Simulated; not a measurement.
# Stack of 1T-SnSSe under alpha-Ga2Se3 ferroelectric layer, shifted by two thirds of the diagonal in a perpendicular field

Aim: how the stack of 1T-SnSSe under alpha-Ga2Se3 ferroelectric layer, shifted by two thirds of the diagonal screens a field along its normal, and what the field does to its bands. A positive field points along +c.

Calculated with an electronic-structure code; plane-wave DFT, PBE-D3(BJ), built-in PAW (set soft_1); PAW set soft_1.

**1. The structure**

The cell holds 8 atoms: 4 Se, 1 Sn, 1 S and 2 Ga. Cell: a = 3.812 Å, b = 3.812 Å, c = 54.368 Å, α = 90.0°, β = 90.0°, γ = 120.0°. Regions: layer 1: 1T-SnSSe, 3 atoms (1 Se, 1 Sn and 1 S); layer 2: alpha-Ga2Se3 ferroelectric layer, 5 atoms (3 Se and 2 Ga). Vacuum lies along c.

**2. Relaxation**

The starting cell is a guess, so the in-plane lattice and the atoms are relaxed first, with the slab cut off from its images along the normal.

Input file input.yaml:

```yaml
crystal:
  lattice:
    - [3.8125, 0.0, 0.0]
    - [-1.90625, 3.3017218519, 0.0]
    - [0.0, 0.0, 54.3680194621]
  atoms:
    - { symbol: Se, position: [0.6666666667, 0.3333333333, 0.3926940913] }
    - { symbol: Sn, position: [0.0, 0.0, 0.413909575] }
    - { symbol: S, position: [0.3333333333, 0.6666666667, 0.4303609227] }
    - { symbol: Se, position: [0.6666666667, 0.3333333333, 0.4864600786] }
    - { symbol: Ga, position: [0.0, 0.0, 0.5092587026] }
    - { symbol: Se, position: [0.0, 0.0, 0.553770164] }
    - { symbol: Ga, position: [0.3333333333, 0.6666666667, 0.5843144513] }
    - { symbol: Se, position: [0.6666666667, 0.3333333333, 0.6073059087] }
  periodic: [true, true, false]
kpoints:
  mp_grid: { grid: [12, 12, 1] }
hamiltonian:
  xc: pbe
  dispersion: d3bj
  pseudopotentials: { kind: paw, paw: { folder: soft_1 } }
scf:
  occupations: { method: fermi_dirac, width: 0.05 }
  convergence: { dr2_threshold: 1.0e-09 }
relax:
  f_tol: 0.004
  max_steps: 90
  cell: {}
output:
  write_potential: true
  write_density: true
  volumetric_format: npy
```

Launch:

```sh
$ dft run input.yaml --threads 4 --pin off --max-ram 6144MiB --backend cpu --events-out ev --progress --plain --runs-dir out
```

Numbers of over 12 decimals in the logs are rounded to 6 here.

The log of the run:

```text
Warning: relax.cell: scf.convergence.dr2_threshold = 1e-9 eV is looser than the 1.70392922923e-10 eV advised for a relaxation that steers and ends on the stress (1e-10 eV for each atom of the cell: 8, times the square of relax.cell.stress_2d_tol = 0.05 N/m over 21.7 Å (the atoms' height at the walk's start and 5 Å past either face), 2.308e-2 GPa, over a crystal's default 0.05). What an SCF threshold leaves in a stress goes as its square root, and in the free energy as the threshold itself, and one threshold admits the most on a small cell: [figures from the program's tests cut] Set scf.convergence.dr2_threshold to 1.70392922923e-10 eV or tighter. [rest of the remark cut]
Engine: dft, x86_64-unknown-linux-gnu
Pseudopotentials: kind: paw
Pseudopotential: Se, paw, valence charge 16, recommended cutoff 420 eV (normal), soft_1/Se.paw
Pseudopotential: Sn, paw, valence charge 14, recommended cutoff 420 eV (normal), soft_1/Sn.paw
Pseudopotential: S, paw, valence charge 6, recommended cutoff 420 eV (normal), soft_1/S.paw
Pseudopotential: Ga, paw, valence charge 13, recommended cutoff 420 eV (normal), soft_1/Ga.paw
Functional definition: PBE
  parameter kappa = 0.804
  parameter beta = 0.066725
  exchange = pbe_x(kappa = kappa, mu = beta*pi^2/3)
  correlation = pbe_c(beta = beta)
Crystal: 8 atoms, lattice volume = 684.375 Å³
Basis set: ecut = 420 eV, 13357 PW (Γ), exchange–correlation on 54×54×750 points (8 copies of the dense FFT grid, shifted against one another)
Bands: 66, of which v1, the nominal top of the filled ones, is band 55 counted from 1 (54 counted from 0)
Symmetry: 6 space group operations
Space group: P3m1 (ITA 156), of the structure as read, at distance tolerance 8.8e-5 Å
k-points: 19 of 144 (time reversal used)
Non-local potential: Se, projectors of the file, l = 0: 2, l = 1: 2, l = 2: 3, l = 3: 1
Non-local potential: Sn, projectors of the file, l = 0: 2, l = 1: 2, l = 2: 2, l = 3: 1
Non-local potential: S, projectors of the file, l = 0: 2, l = 1: 2, l = 2: 1
Non-local potential: Ga, projectors of the file, l = 0: 2, l = 1: 2, l = 2: 3, l = 3: 1
PAW form: soft (Blöchl's): semilocal exchange-correlation on the pseudo side does not see the compensation charge
PAW one-centre angular grid: Se, 590 points (default); XC on 64 Gauss nodes
PAW one-centre angular grid: Sn, 590 points (default); XC on 64 Gauss nodes
PAW one-centre angular grid: S, 110 points (default); XC on 64 Gauss nodes
PAW one-centre angular grid: Ga, 590 points (default); XC on 64 Gauss nodes
Initial wavefunctions: pseudopotential atomic-orbital guess
Functional: x = pbe(κ = 0.804, μ = 0.219515), c = pbe(β = 0.066725)
SCF iter   1: F=—  HF=-36373.111492 eV  |F-HF|=—  |Δ(HF+E_count)|=         —  Δρ=2.11e-2  dr2=4.08e0  ethr=3.10e-3  ⟨swp⟩=15.2  Hψ=7456  notcnv=0  defer=10
preconditioner: auto → Resta (q_TF=auto, 2.012 Å⁻¹)  ε∞=1.7  [insulator: Δε(μ)=1.268 eV  Ē_g=14.580 eV  σ=0.050 eV  W_gap=1.00  n_scr=100 (ndim 8)  ℏωp=11.9 eV  f_vac=0.717  D(μ)=0.00/eV (n_scr^D=0)  ε∞_Penn≈1.7  vacuum switching on, ρ_ref=1.5e-2 e/Å³]
SCF iter   2: F=—  HF=-36372.534126 eV  |F-HF|=—  |Δ(HF+E_count)|=   5.77e-1  Δρ=1.11e-2  dr2=2.28e1  ethr=3.10e-3  ⟨swp⟩=4.1  Hψ=2456  notcnv=0  defer=89  recentre
preconditioner: auto → LDOS  [metal: Δε(μ)=0.036 eV  Ē_g=12.759 eV  σ=0.050 eV  W_gap=0.18  n_scr=100 (ndim 8)  ℏωp=11.0 eV  f_vac=0.719  D(μ)=4.02/eV (n_scr^D=16)  β→1.0]
SCF iter   3: F=—  HF=-36372.289623 eV  |F-HF|=—  |Δ(HF+E_count)|=   2.45e-1  Δρ=1.14e-2  dr2=1.10e0  ethr=3.10e-3  ⟨swp⟩=3.7  Hψ=1886  notcnv=0  defer=73
SCF iter   4: F=—  HF=-36372.288580 eV  |F-HF|=—  |Δ(HF+E_count)|=   1.04e-3  Δρ=5.04e-3  dr2=1.18e0  ethr=1.00e-3  ⟨swp⟩=4.0  Hψ=2478  notcnv=0  defer=97
SCF iter   5: F=—  HF=-36372.080600 eV  |F-HF|=—  |Δ(HF+E_count)|=   2.08e-1  Δρ=1.32e-3  dr2=8.17e-2  ethr=1.00e-3  ⟨swp⟩=4.0  Hψ=2132  notcnv=0  defer=97
SCF iter   6: F=—  HF=-36372.067413 eV  |F-HF|=—  |Δ(HF+E_count)|=   1.32e-2  Δρ=5.60e-4  dr2=1.17e-2  ethr=7.43e-5  ⟨swp⟩=3.9  Hψ=2442  notcnv=0  defer=86
SCF iter   7: F=—  HF=-36372.067667 eV  |F-HF|=—  |Δ(HF+E_count)|=   2.54e-4  Δρ=3.66e-4  dr2=6.50e-3  ethr=1.06e-5  ⟨swp⟩=3.8  Hψ=2408  notcnv=0  defer=84
SCF iter   8: F=—  HF=-36372.067360 eV  |F-HF|=—  |Δ(HF+E_count)|=   3.07e-4  Δρ=1.72e-4  dr2=8.93e-4  ethr=5.91e-6  ⟨swp⟩=2.7  Hψ=1593  notcnv=0  defer=84
SCF iter   9: F=—  HF=-36372.067359 eV  |F-HF|=—  |Δ(HF+E_count)|=   1.60e-6  Δρ=6.51e-5  dr2=2.93e-4  ethr=8.12e-7  ⟨swp⟩=3.1  Hψ=2109  notcnv=0  defer=84
SCF iter  10: F=—  HF=-36372.067339 eV  |F-HF|=—  |Δ(HF+E_count)|=   2.00e-5  Δρ=2.78e-5  dr2=6.97e-6  ethr=2.67e-7  ⟨swp⟩=2.6  Hψ=1682  notcnv=0  defer=84
SCF iter  11: F=—  HF=-36372.067254 eV  |F-HF|=—  |Δ(HF+E_count)|=   8.47e-5  Δρ=1.11e-5  dr2=1.88e-6  ethr=6.33e-9  ⟨swp⟩=3.4  Hψ=2713  notcnv=0  defer=84
SCF iter  12: F=—  HF=-36372.067254 eV  |F-HF|=—  |Δ(HF+E_count)|=   2.19e-8  Δρ=4.29e-6  dr2=2.31e-7  ethr=1.70e-9  ⟨swp⟩=3.5  Hψ=2490  notcnv=0  defer=84
SCF iter  13: F=—  HF=-36372.067254 eV  |F-HF|=—  |Δ(HF+E_count)|=   1.52e-8  Δρ=1.62e-6  dr2=1.86e-8  ethr=2.10e-10  ⟨swp⟩=3.1  Hψ=2151  notcnv=0  defer=84
SCF iter  14: F=—  HF=-36372.067254 eV  |F-HF|=—  |Δ(HF+E_count)|=   2.30e-8  Δρ=6.58e-7  dr2=3.17e-9  ethr=1.69e-11  ⟨swp⟩=2.8  Hψ=2333  notcnv=0  defer=84
SCF iter  15: F=-36372.067254 eV  HF=-36372.067254 eV  |F-HF|=1.92e-9  |Δ(HF+E_count)|=   4.50e-9  Δρ=2.30e-7  dr2=8.69e-10  ethr=1.00e-12  ⟨swp⟩=12.8  Hψ=9529  notcnv=0
SCF 1 converged in 15 iterations: F = -36372.067254 eV  dr2 = 8.69e-10
  greatest PAW one-centre occupation: 1.000 electrons in one spin orbital (limit 2), on the Se atom at site 0 (counted from 0), in its partial waves of l = 2
relax step   1: F+E_penalty+E_count = -36372.06725403 eV  Δ(F+E_penalty+E_count) = +0.000e0 eV  max|allowed force component| = 4.802e0 eV/Å  Δτ_max = 0.0000 Å  P = +14.868 N/m  Ω = 684.375 Å³  fix = [c, alpha, beta]  reactions: c +0.000 N/m  (15 SCF iters, accepted)
Crystal: 8 atoms, lattice volume = 691.524 Å³
Basis set: ecut = 420 eV, 13501 PW (Γ), exchange–correlation on 54×54×750 points (8 copies of the dense FFT grid, shifted against one another)
Initial density: handed on by an earlier stage of this run
Initial wavefunctions: those handed on with the density
iter 1 solved again at ethr=1.09e-4 eV; its pass at ethr=3.10e-3 eV (dr2=1.20e-1 eV) is discarded
SCF iter   1: F=—  HF=-36373.629142 eV  |F-HF|=—  |Δ(HF+E_count)|=         —  Δρ=3.55e-3  dr2=1.18e-1  ethr=1.09e-4  ⟨swp⟩=5.1  Hψ=7012  notcnv=0  defer=1
[...]
relax step   5: F+E_penalty+E_count = -36374.57805866 eV  Δ(F+E_penalty+E_count) = -3.242e-3 eV  max|allowed force component| = 9.068e-2 eV/Å  Δτ_max = 0.1949 Å  P = -0.430 N/m  Ω = 672.668 Å³  energy of the carried Pulay correction = +4.788e-4 eV  fix = [c, alpha, beta]  reactions: c -0.000 N/m  (12 SCF iters, accepted)
relax step   6: F+E_penalty+E_count = -36374.52127980 eV  Δ(F+E_penalty+E_count) = +5.678e-2 eV  max|allowed force component| = 8.041e-1 eV/Å  Δτ_max = 0.0686 Å  P = -0.406 N/m  Ω = 671.595 Å³  energy of the carried Pulay correction = +5.231e-4 eV  fix = [c, alpha, beta]  (11 SCF iters, rejected (line search))
relax step   7: F+E_penalty+E_count = -36374.58118785 eV  Δ(F+E_penalty+E_count) = -3.129e-3 eV  max|allowed force component| = 3.863e-2 eV/Å  Δτ_max = 0.0332 Å  P = -0.171 N/m  Ω = 670.313 Å³  energy of the carried Pulay correction = +5.761e-4 eV  fix = [c, alpha, beta]  reactions: c -0.000 N/m  (11 SCF iters, accepted)
relax step   8: F+E_penalty+E_count = -36374.58259876 eV  Δ(F+E_penalty+E_count) = -1.411e-3 eV  max|allowed force component| = 3.026e-2 eV/Å  Δτ_max = 0.0610 Å  P = +0.072 N/m  Ω = 669.975 Å³  energy of the carried Pulay correction = +5.901e-4 eV  fix = [c, alpha, beta]  reactions: c +0.000 N/m  (11 SCF iters, accepted)
relax step   9: F+E_penalty+E_count = -36374.58271793 eV  Δ(F+E_penalty+E_count) = -1.192e-4 eV  max|allowed force component| = 5.925e-3 eV/Å  Δτ_max = 0.0043 Å  P = +0.005 N/m  Ω = 670.314 Å³  energy of the carried Pulay correction = +5.760e-4 eV  fix = [c, alpha, beta]  reactions: c +0.000 N/m  (7 SCF iters, accepted)
relax step  10: F+E_penalty+E_count = -36374.58271849 eV  Δ(F+E_penalty+E_count) = -5.652e-7 eV  max|allowed force component| = 1.560e-3 eV/Å  Δτ_max = 0.0009 Å  P = -0.005 N/m  Ω = 670.403 Å³  energy of the carried Pulay correction = +5.724e-4 eV  fix = [c, alpha, beta]  reactions: c -0.000 N/m  (5 SCF iters, accepted)
Initial wavefunctions: pseudopotential atomic-orbital guess (no wavefunctions were taken with the density)
iter 1 solved again at ethr=1.86e-6 eV; its pass at ethr=3.10e-3 eV (dr2=2.04e-3 eV) is discarded
SCF iter   1: F=—  HF=-36374.582197 eV  |F-HF|=—  |Δ(HF+E_count)|=         —  Δρ=1.15e-5  dr2=4.01e-7  ethr=1.86e-6  ⟨swp⟩=5.3  Hψ=11589  notcnv=0  defer=1
eigensolver tolerance schedule: the retry pair's looser diagonalisation over-reported the residual by 5094.17 of it (diagonalisation noise at an unbounded share of the residual, at the tolerance the schedule requests for it); recorded, not acted on — ethr = c·dr2/N_el stays at c = 1.0e-1
SCF iter   2: F=—  HF=-36374.582179 eV  |F-HF|=—  |Δ(HF+E_count)|=   1.78e-5  Δρ=1.17e-5  dr2=1.11e-6  ethr=3.65e-10  ⟨swp⟩=6.3  Hψ=4640  notcnv=0
SCF iter   3: F=—  HF=-36374.582178 eV  |F-HF|=—  |Δ(HF+E_count)|=   5.39e-7  Δρ=3.59e-6  dr2=1.83e-7  ethr=3.65e-10  ⟨swp⟩=3.6  Hψ=2535  notcnv=0
SCF iter   4: F=—  HF=-36374.582178 eV  |F-HF|=—  |Δ(HF+E_count)|=   7.66e-8  Δρ=7.28e-7  dr2=2.02e-8  ethr=1.66e-10  ⟨swp⟩=3.0  Hψ=2197  notcnv=0
SCF iter   5: F=—  HF=-36374.582178 eV  |F-HF|=—  |Δ(HF+E_count)|=  9.17e-10  Δρ=2.64e-7  dr2=2.38e-9  ethr=1.83e-11  ⟨swp⟩=2.9  Hψ=1903  notcnv=0
SCF iter   6: F=-36374.582178 eV  HF=-36374.582178 eV  |F-HF|=8.66e-10  |Δ(HF+E_count)|=  9.31e-10  Δρ=7.86e-8  dr2=5.73e-11  ethr=1.00e-12  ⟨swp⟩=17.6  Hψ=10422  notcnv=0
SCF 11 converged in 6 iterations: F = -36374.582178 eV  dr2 = 5.73e-11
relax step  11: F+E_penalty+E_count = -36374.58217836 eV  Δ(F+E_penalty+E_count) = +5.401e-4 eV  max|allowed force component| = 1.533e-3 eV/Å  Δτ_max = 0.0000 Å  P = -0.006 N/m  Ω = 670.403 Å³  fix = [c, alpha, beta]  reactions: c -0.000 N/m  stress off target by 6.38e-3 N/m on what of the cell is left free  SCF on the basis re-selected at this cell (its energy is not comparable with the rows above)  (6 SCF iters)
basis re-selected at this cell: Δ(F+E_penalty+E_count) = +5.401e-4 eV, ΔP = -0.002 N/m vs the last step (what re-selecting the basis moved, of the pressure what is left beyond the Pulay correction that the steps carried, after the strain that the cell walked since its last selection, with what the two solves' SCF thresholds leave and, on support functions, any second-order correction that the steps lacked; it is no m [...]
WARN: The output density's exchange-correlation potential varies sharply where the density is thin. Do not read a vacuum level from v_tot or v_xc, or from such a field of the output density. On a cell that repeats whose density bears no net charge and no dipole along the vacuum's axis use v_es (v_loc + v_h of the components); under efield.dipole_correction with no amplitude use v_es + v_field, which holds any externa [...]
SCF converged after 6 iterations
Free energy (F): -36374.582178 eV
Harris-Foulkes:  -36374.582178 eV  (|F-HF|=8.66e-10)
Internal energy: -36374.574317 eV  (E = F + TS)
E sigma→0 (E₀):  -36374.578248 eV
Entropy (-TS):   -0.007861 eV (-0.983 meV/atom)
Fermi energy:    -5.492672 eV
--- Per-component energies (eV) ---
  E_band       = -3243.974163
  E_kinetic    = 939.275095
  E_local      = -779993.819346  (includes V_loc(G=0)·N_el)
  E_nonlocal   = -1421.763016
  E_hartree    = 389887.640431
  E_xc         = -679.824476
  E_vxc        = -634.026016  (∫ρ·V_xc dr)
  E_paw        = -17486.892233  (= ΣΔE_a)
  E_vpaw       = -1908.922872  (= ΣTr[D̂ρ^β])
  E_aug_tail   = -0.001612  (compensation charges beyond the density's cutoff)
  E_ewald      = 372383.126647
  E_disp       = -2.315808  (pairwise vdW)
  E_smearing   = -0.007861  (= −TS)
  E_closure    = 0.000000  (closes the sum)
  Σ components = -36374.582178   (vs F -36374.582178, Δ=0.00e0)
--- Forces (eV/Å), atoms counted from 1 ---
  atom   1  Se     0.00000000    -0.00000000     0.00153234
  atom   2  Sn     0.00000000    -0.00000000    -0.00049933
  atom   3  S      0.00000000     0.00000000    -0.00084037
  atom   4  Se     0.00000000    -0.00000000     0.00018045
  atom   5  Ga    -0.00000000     0.00000000     0.00034689
  atom   6  Se     0.00000000    -0.00000000    -0.00113966
  atom   7  Ga    -0.00000000     0.00000000     0.00101250
  atom   8  Se     0.00000000     0.00000000    -0.00059435
  max |Σ_I F_I| component: 1.52e-6 eV/Å
--- 2D stress c σ (N/m, compression-positive) ---
       -0.006377      -0.000000      -0.000000
       -0.000000      -0.006377      -0.000000
       -0.000000      -0.000000      -0.000000
  P = ½ c Tr σ = -0.0064 N/m
--- Band table (eV; the first three rows and the last of 19) ---
  k-point 0: bands = [... 51 lower, -5.8869, -5.8869, -5.7508, -5.7508, -4.8868, -4.0457, -3.4306, -3.2219, ... 7 higher]
  k-point 1: bands = [... 51 lower, -6.5051, -6.1937, -5.9792, -5.5959, -4.4848, -3.7721, -3.0208, -2.7959, ... 7 higher]
  k-point 2: bands = [... 51 lower, -6.6318, -6.5628, -6.5124, -5.5566, -4.2261, -3.4441, -2.7433, -2.3828, ... 7 higher]
  k-point 18: bands = [... 51 lower, -7.6305, -7.5043, -7.2015, -6.1374, -4.5555, -3.5896, -2.9901, -1.5344, ... 7 higher]
  the weakly bound empty levels are not read free of the cell's end (no_gap_told)
--- Relaxed structure (10 steps of the walk, 9 accepted, 1 SCFs on fresh bases) ---
  F+E_penalty+E_count = -36374.58217836 eV   max|allowed force component| = 1.533e-3 eV/Å   (the final SCF, on the basis selected at the relaxed cell)
  cell:  # Å, volume = 670.4028 Å³
    - [3.773383, 0, 0]
    - [-1.886691, 3.267845, 0]
    - [0, 0, 54.3680194621]
  atoms:
    - { symbol: Se, position: [0.666667, 0.333333, 0.380822] }
    - { symbol: Sn, position: [1.7347234759768065e-17, -9.25185853848912e-17, 0.410402] }
    - { symbol: S, position: [0.333333, 0.666667, 0.437228] }
    - { symbol: Se, position: [0.666667, 0.333333, 0.490723] }
    - { symbol: Ga, position: [1.734723475976807e-17, -9.251858538489118e-17, 0.511850] }
    - { symbol: Se, position: [1.734723475976807e-17, -9.251858538489118e-17, 0.555068] }
    - { symbol: Ga, position: [0.333333, 0.666667, 0.584336] }
    - { symbol: Se, position: [0.666667, 0.333333, 0.607645] }
```

Elapsed: 5.7 min, on 4 threads of Intel Xeon Platinum 8259CL at 2.50GHz (Skylake/Cascade Lake), shared host; peak memory 1.9 GiB; 22 min of CPU time.

Step by step:

```csv
step,energy less that of the first step (eV),largest force component (eV/Å),volume (Å³)
1,0.0000,4.8018,684.37
2,-1.5377,3.1629,691.52
3,-2.3158,1.2599,687.46
4,-2.5076,0.1983,670.94
5,-2.5108,0.0907,672.67
6,-2.4540,0.8041,671.59
7,-2.5139,0.0386,670.31
8,-2.5153,0.0303,669.97
9,-2.5155,0.0059,670.31
10,-2.5155,0.0016,670.40
11*,-2.5149,0.0015,670.40
```

Relaxation steps marked * repeat the geometry before them on a plane-wave basis chosen anew for their cell, so energy and pressure can jump there. Relaxation step 6 was tried and not accepted.

The run keeps the 6 symmetry operations that it works with, so distortions that break them were not tested.

```csv
cell as run,before,after,change
a (Å),3.812,3.773,-1.0 %
b (Å),3.812,3.773,-1.0 %
```

The atoms that moved most (Å, along periodic axes as changes of fractional coordinates times the final cell, across vacuum about the mean position):

```csv
atom,dx,dy,dz,length
Se1,0.000,0.000,-0.645,0.645
S3,0.000,0.000,0.373,0.373
Se4,0.000,0.000,0.232,0.232
Sn2,0.000,0.000,-0.191,0.191
Ga5,0.000,0.000,0.141,0.141
Se6,0.000,0.000,0.071,0.071
Se8,0.000,0.000,0.018,0.018
```

This step gave:

```yaml
energy_at_zero_smearing: -36374.5782 eV
```

The lattice constant a goes from 3.812 to 3.773 Å.

[end of part 1 of 2]

[Logs are printed without paths, hosts, clocks, repeated set-up lines and the standing remarks that a program may print on its own settings, such as how far it seeks lower states.]

[Hosts, paths, dates, database ids (printed as entryN), source tags and the programs' standing remarks are cut or masked in the printed files.]

[Maps of the electrostatic potential energy from the program leave out the sawtooth potential of an applied field or a dipole correction, so their vacuum need not be flat; planar profiles and work functions include it.]
